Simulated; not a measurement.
# Zr2CO2 MXene/Bi2Te3 quintuple layer periodic stack (55 atoms): taking the cell apart

Aim: the interaction energy between the two parts of Zr2CO2 MXene/Bi2Te3 quintuple layer periodic stack (55 atoms).

Main program and level: unnamed code; Kohn-Sham DFT, RPBE+D4, PAW (set soft_2), plane waves.

## 1. The starting structure

The cell holds 55 atoms: 7 C, 14 Zr, 14 O, 12 Te and 8 Bi. Its edges and angles: a = 8.759 Å, b = 8.759 Å, c = 18.610 Å, α = 90.0°, β = 90.0°, γ = 120.0°. It derives from Zr2CO2 and Bi2Te3. 7 cells of Zr2CO2 MXene (a = 3.31 Å, strained +0.01 %) and 4 cells of Bi2Te3 quintuple layer (a = 4.38 Å, -0.01 %) on one hexagonal cell, twist 40.89 deg; facing planes 3.34, 3.17 Å apart; periodic along z; displaced by a Gaussian of 0.01 Å. Regions: layer 1, 35 atoms (7 C, 14 Zr and 14 O); layer 2, 20 atoms (12 Te and 8 Bi).

Limits known from the start: Spin–orbit coupling is left out, which matters for the levels of the heavy elements.

## 2. Single point at the start

The forces at the start show how far the geometry lies from a minimum of this functional.

Input file input.yaml:

```yaml
crystal:
  lattice:
    - [8.7587, 0.0, 0.0]
    - [-4.37935, 7.58526, 0.0]
    - [0.0, 0.0, 18.61]
  atoms:
    - { symbol: C, position: [0.14394, 0.71308, 0.12404] }
    - { symbol: Zr, position: [0.37973, 0.90357, 0.19687] }
    - { symbol: Zr, position: [0.33403, 0.66565, 0.04966] }
    - { symbol: O, position: [0.33242, 0.66505, 0.24653] }
    - { symbol: O, position: [0.38096, 0.9046, 0.99988] }
    - { symbol: C, position: [0.00087, 0.99824, 0.12307] }
    - { symbol: Zr, position: [0.23809, 0.19041, 0.1961] }
    - { symbol: Zr, position: [0.19049, 0.95184, 0.04988] }
    - { symbol: O, position: [0.19082, 0.95215, 0.24705] }
    - { symbol: O, position: [0.23883, 0.19098, 0.99956] }
    - { symbol: C, position: [0.28625, 0.42862, 0.1228] }
    - { symbol: Zr, position: [0.52371, 0.61878, 0.19757] }
    - { symbol: Zr, position: [0.47553, 0.37904, 0.05036] }
    - { symbol: O, position: [0.47451, 0.37886, 0.24676] }
    - { symbol: O, position: [0.52485, 0.62045, 0.00036] }
    - { symbol: C, position: [0.57224, 0.85835, 0.12268] }
    - { symbol: Zr, position: [0.80914, 0.04709, 0.19787] }
    - { symbol: Zr, position: [0.7616, 0.80879, 0.04967] }
    - { symbol: O, position: [0.76475, 0.80918, 0.24728] }
    - { symbol: O, position: [0.809, 0.04692, 0.99926] }
    - { symbol: C, position: [0.42832, 0.14294, 0.12368] }
    - { symbol: Zr, position: [0.66796, 0.33265, 0.19724] }
    - { symbol: Zr, position: [0.62082, 0.09468, 0.05027] }
    - { symbol: O, position: [0.62019, 0.09781, 0.24759] }
    - { symbol: O, position: [0.6669, 0.33429, 0.00032] }
    - { symbol: C, position: [0.71213, 0.56942, 0.12411] }
    - { symbol: Zr, position: [0.95108, 0.7618, 0.19624] }
    - { symbol: Zr, position: [0.90666, 0.52423, 0.05027] }
    - { symbol: O, position: [0.90351, 0.52336, 0.24752] }
    - { symbol: O, position: [0.95324, 0.76179, 0.00031] }
    - { symbol: C, position: [0.85789, 0.2859, 0.12376] }
    - { symbol: Zr, position: [0.0965, 0.47718, 0.19681] }
    - { symbol: Zr, position: [0.04951, 0.23876, 0.05043] }
    - { symbol: O, position: [0.04878, 0.23781, 0.24786] }
    - { symbol: O, position: [0.09616, 0.4752, 0.0001] }
    - { symbol: Te, position: [0.56833, 0.27362, 0.6298] }
    - { symbol: Bi, position: [0.73558, 0.60442, 0.51952] }
    - { symbol: Bi, position: [0.90154, 0.43956, 0.73698] }
    - { symbol: Te, position: [0.90396, 0.4437, 0.42588] }
    - { symbol: Te, position: [0.73523, 0.60707, 0.82922] }
    - { symbol: Te, position: [0.56902, 0.77535, 0.62802] }
    - { symbol: Bi, position: [0.73683, 0.10842, 0.51904] }
    - { symbol: Bi, position: [0.90164, 0.94038, 0.73734] }
    - { symbol: Te, position: [0.90383, 0.93974, 0.42627] }
    - { symbol: Te, position: [0.7353, 0.1054, 0.83028] }
    - { symbol: Te, position: [0.0675, 0.27209, 0.62831] }
    - { symbol: Bi, position: [0.23611, 0.60605, 0.51929] }
    - { symbol: Bi, position: [0.4028, 0.44009, 0.73671] }
    - { symbol: Te, position: [0.40234, 0.43842, 0.42681] }
    - { symbol: Te, position: [0.23689, 0.60644, 0.82909] }
    - { symbol: Te, position: [0.06993, 0.77293, 0.62892] }
    - { symbol: Bi, position: [0.23491, 0.10822, 0.5189] }
    - { symbol: Bi, position: [0.40168, 0.93811, 0.73804] }
    - { symbol: Te, position: [0.40206, 0.93902, 0.42685] }
    - { symbol: Te, position: [0.23668, 0.106, 0.82923] }
kpoints:
  mp_grid: { grid: [3, 3, 1] }
hamiltonian:
  xc: rpbe
  dispersion: d4
scf:
  occupations: { method: gaussian, width: 0.025 }
output:
  forces: true
```

Started as:

```console
$ dft run input.yaml --threads 4 --pin off --max-ram 15872MiB --backend cpu --events-out ev --progress --plain --runs-dir out
```

Numbers of over 12 decimals in the logs are rounded to 6 here.

Output:

```text
[...]
Pseudopotentials: kind: paw
Pseudopotential: C, paw, valence charge 4, recommended cutoff 420 eV (normal), C.paw
Pseudopotential: Zr, paw, valence charge 12, recommended cutoff 420 eV (normal), Zr.paw
Pseudopotential: O, paw, valence charge 6, recommended cutoff 420 eV (normal), O.paw
Pseudopotential: Te, paw, valence charge 16, recommended cutoff 420 eV (normal), Te.paw
Pseudopotential: Bi, paw, valence charge 15, recommended cutoff 420 eV (normal), Bi.paw
[... 5 lines on functional and potentials left out ...]
Crystal: 55 atoms, lattice volume = 1236.393 Å³
Basis set: ecut = 420 eV, 24189 PW (Γ), exchange–correlation on 120×120×250 points (8 copies of the dense FFT grid, shifted against one another)
Bands: 351, of which v1, the nominal top of the filled ones, is band 296 counted from 1 (295 counted from 0)
Symmetry: 1 space group operations
Space group: P1 (ITA 1), of the structure as read, at distance tolerance 1.1e-4 Å
k-points: 5 of 9 (time reversal used)
[... 16 lines on functional and potentials left out ...]
Initial density: superposition of atomic densities (neutral atoms: chi_scale 0, normalization atom), corrected by the library's trained network
Initial wavefunctions: pseudopotential atomic-orbital guess
[...]
SCF iter   1: F=—  HF=-251642.911674 eV  |F-HF|=—  |Δ(HF+E_count)|=         —  Δρ=3.85e-3  dr2=3.54e-1  ethr=1.77e-3  ⟨swp⟩=7.0  Hψ=7255  notcnv=0  defer=27
preconditioner: auto → Resta (q_TF=auto, 2.413 Å⁻¹)  ε∞=5.1  [insulator: Δε(μ)=0.906 eV  Ē_g=8.721 eV  σ=0.025 eV  W_gap=1.00  n_scr=284 (ndim 8)  ℏωp=17.7 eV  f_vac=0.097  D(μ)=0.00/eV (n_scr^D=0)  ε∞_Penn≈5.1]
SCF iter   2: F=—  HF=-251642.855816 eV  |F-HF|=—  |Δ(HF+E_count)|=   5.59e-2  Δρ=2.06e-3  dr2=1.20e-1  ethr=5.98e-5  ⟨swp⟩=2.8  Hψ=2616  notcnv=0  defer=242
SCF iter   3: F=—  HF=-251642.836195 eV  |F-HF|=—  |Δ(HF+E_count)|=   1.96e-2  Δρ=9.76e-4  dr2=4.62e-2  ethr=2.03e-5  ⟨swp⟩=4.2  Hψ=2532  notcnv=0  defer=203
automatic band count: iteration 3 solves 343 bands in place of 351: the levels show a gap, and the empty bands left out lie too high to hold charge; the band table lists the bands solved (type scf.n_extra_bands for more)
SCF iter   4: F=—  HF=-251642.829626 eV  |F-HF|=—  |Δ(HF+E_count)|=   6.57e-3  Δρ=5.61e-4  dr2=2.50e-2  ethr=7.80e-6  ⟨swp⟩=3.6  Hψ=2651  notcnv=0  defer=199
SCF iter   5: F=—  HF=-251642.828274 eV  |F-HF|=—  |Δ(HF+E_count)|=   1.35e-3  Δρ=3.23e-4  dr2=5.26e-3  ethr=4.22e-6  ⟨swp⟩=2.0  Hψ=2036  notcnv=0  defer=195
[...]
SCF iter  11: F=—  HF=-251642.828766 eV  |F-HF|=—  |Δ(HF+E_count)|=   1.13e-6  Δρ=2.37e-6  dr2=1.16e-7  ethr=5.29e-10  ⟨swp⟩=2.0  Hψ=2139  notcnv=0  defer=195
SCF iter  12: F=-251642.828766 eV  HF=-251642.828766 eV  |F-HF|=2.04e-10  |Δ(HF+E_count)|=   3.24e-7  Δρ=2.02e-6  dr2=5.80e-8  ethr=1.69e-11  ⟨swp⟩=5.0  Hψ=5454  notcnv=0
SCF 1 converged in 12 iterations: F = -251642.828766 eV  dr2 = 5.80e-8
[...]
SCF converged after 12 iterations
Free energy (F): -251642.828766 eV
Harris-Foulkes:  -251642.828766 eV  (|F-HF|=2.04e-10)
Internal energy: -251642.828766 eV  (E = F + TS)
E sigma→0 (E₀):  -251642.828766 eV
Fermi energy:    9.422129 eV
--- Per-component energies (eV) ---
[...]
Σ components = -251642.828766   (vs F -251642.828766, Δ=0.00e0)
--- Forces (eV/Å), atoms counted from 1 ---
  atom   1  C     -0.09082336     0.06474819    -0.15415568
  atom   2  Zr    -0.07367176     0.23174631     0.72740012
  atom   3  Zr    -0.01061332     0.22346264    -0.74109609
  atom   4  O      0.09698101     0.11239404    -0.01962425
[...]
atom  55  Te    -0.02966766    -0.01757300     0.01706144
  max |Σ_I F_I| component: 2.83e-4 eV/Å
```

The job ended after 2.2 min (4 threads of Arm Neoverse V1, shared host; peak memory 7.2 GiB).

The r.m.s. force at the start is 0.25 eV/Å.

## 3. Relaxation

With the cell held, the atoms are moved downhill towards a nearby minimum.

Input file input.yaml:

```yaml
crystal:
  lattice:
    - [8.7587, 0.0, 0.0]
    - [-4.37935, 7.58526, 0.0]
    - [0.0, 0.0, 18.61]
  atoms:
    [... the 55 atom lines of step 2 ...]
kpoints:
  mp_grid: { grid: [3, 3, 1] }
hamiltonian:
  xc: rpbe
  dispersion: d4
scf:
  occupations: { method: gaussian, width: 0.025 }
output:
  forces: true
relax:
  f_tol: 0.05
  max_steps: 120
```

Output:

```text
[...]
Crystal: 55 atoms, lattice volume = 1236.393 Å³
Basis set: ecut = 420 eV, 24189 PW (Γ), exchange–correlation on 120×120×250 points (8 copies of the dense FFT grid, shifted against one another)
Bands: 356, of which v1, the nominal top of the filled ones, is band 296 counted from 1 (295 counted from 0)
Symmetry: 1 space group operations
[...]
k-points: 5 of 9 (time reversal used)
[...]
SCF iter   1: F=—  HF=-251642.910914 eV  |F-HF|=—  |Δ(HF+E_count)|=         —  Δρ=3.85e-3  dr2=3.53e-1  ethr=1.77e-3  ⟨swp⟩=6.6  Hψ=7276  notcnv=0  defer=36
[...]
SCF iter   7: F=—  HF=-251642.828710 eV  |F-HF|=—  |Δ(HF+E_count)|=   6.22e-5  Δρ=9.77e-5  dr2=1.73e-4  ethr=1.39e-7  ⟨swp⟩=2.0  Hψ=2270  notcnv=0  defer=260
SCF iter   8: F=-251642.828758 eV  HF=-251642.828737 eV  |F-HF|=2.05e-5  |Δ(HF+E_count)|=   2.75e-5  Δρ=3.01e-5  dr2=1.77e-5  ethr=1.06e-8  ⟨swp⟩=2.0  Hψ=5426  notcnv=0
SCF 1 converged in 8 iterations: F = -251642.828758 eV  dr2 = 1.77e-5
[...]
relax step   1: F+E_penalty+E_count = -251642.82875786 eV  Δ(F+E_penalty+E_count) = +0.000e0 eV  max|allowed force component| = 9.678e-1 eV/Å  Δτ_max = 0.0000 Å  (8 SCF iters, dr2 threshold 6.25e-5 eV, accepted)
[...]
relax step   2: F+E_penalty+E_count = -251642.45749940 eV  Δ(F+E_penalty+E_count) = +3.713e-1 eV  max|allowed force component| = 1.292e0 eV/Å  Δτ_max = 0.1480 Å  (8 SCF iters, dr2 threshold 5.85e-5 eV, rejected (line search))
[...]
relax step   3: F+E_penalty+E_count = -251643.02070603 eV  Δ(F+E_penalty+E_count) = -1.919e-1 eV  max|allowed force component| = 1.380e-1 eV/Å  Δτ_max = 0.0720 Å  (12 SCF iters, accepted)
[...]
relax step   4: F+E_penalty+E_count = -251643.03234592 eV  Δ(F+E_penalty+E_count) = -1.164e-2 eV  max|allowed force component| = 8.956e-3 eV/Å  Δτ_max = 0.0239 Å  (9 SCF iters, accepted)
SCF converged after 9 iterations
Free energy (F): -251643.032346 eV
[...]
Internal energy: -251643.032346 eV  (E = F + TS)
E sigma→0 (E₀):  -251643.032346 eV
Fermi energy:    9.487603 eV
[...]
Σ components = -251643.032346   (vs F -251643.032346, Δ=0.00e0)
--- Forces (eV/Å), atoms counted from 1 ---
  atom   1  C     -0.00218547    -0.00208990    -0.00291115
  atom   2  Zr     0.00383087     0.00026121    -0.00000589
  atom   3  Zr    -0.00114032     0.00033398     0.00755790
  atom   4  O      0.00162184     0.00210729    -0.00165531
[...]
atom  55  Te     0.00154503    -0.00260663    -0.00436004
  max |Σ_I F_I| component: 2.95e-4 eV/Å
--- Relaxed structure (4 steps of the walk, 3 accepted, 0 SCFs on fresh bases) ---
  F+E_penalty+E_count = -251643.03234592 eV   max|allowed force component| = 8.956e-3 eV/Å
  atoms:
    - { symbol: C, position: [0.143556, 0.714354, 0.124969] }
    - { symbol: Zr, position: [0.381279, 0.904434, 0.200127] }
    - { symbol: Zr, position: [0.333672, 0.666556, 0.050040] }
    - { symbol: O, position: [0.333506, 0.666053, 0.249180] }
[...]
- { symbol: Te, position: [0.236056, 0.103938, 0.826500] }
```

The job ended after 7.5 min (4 threads; peak memory 7.4 GiB; 29 min of CPU time).

The relaxation converged after 4 steps, 0.204 eV below its start, with a largest force component of 0.0090 eV/Å.

[end of part 1 of 3]

[Logs are printed without paths, hosts, clocks, repeated set-up lines and the standing remarks that a program may print on its own settings, such as how far it seeks lower states.]

[Hosts, paths, dates, database ids (printed as entryN), source tags and the programs' standing remarks are cut or masked in the printed files.]
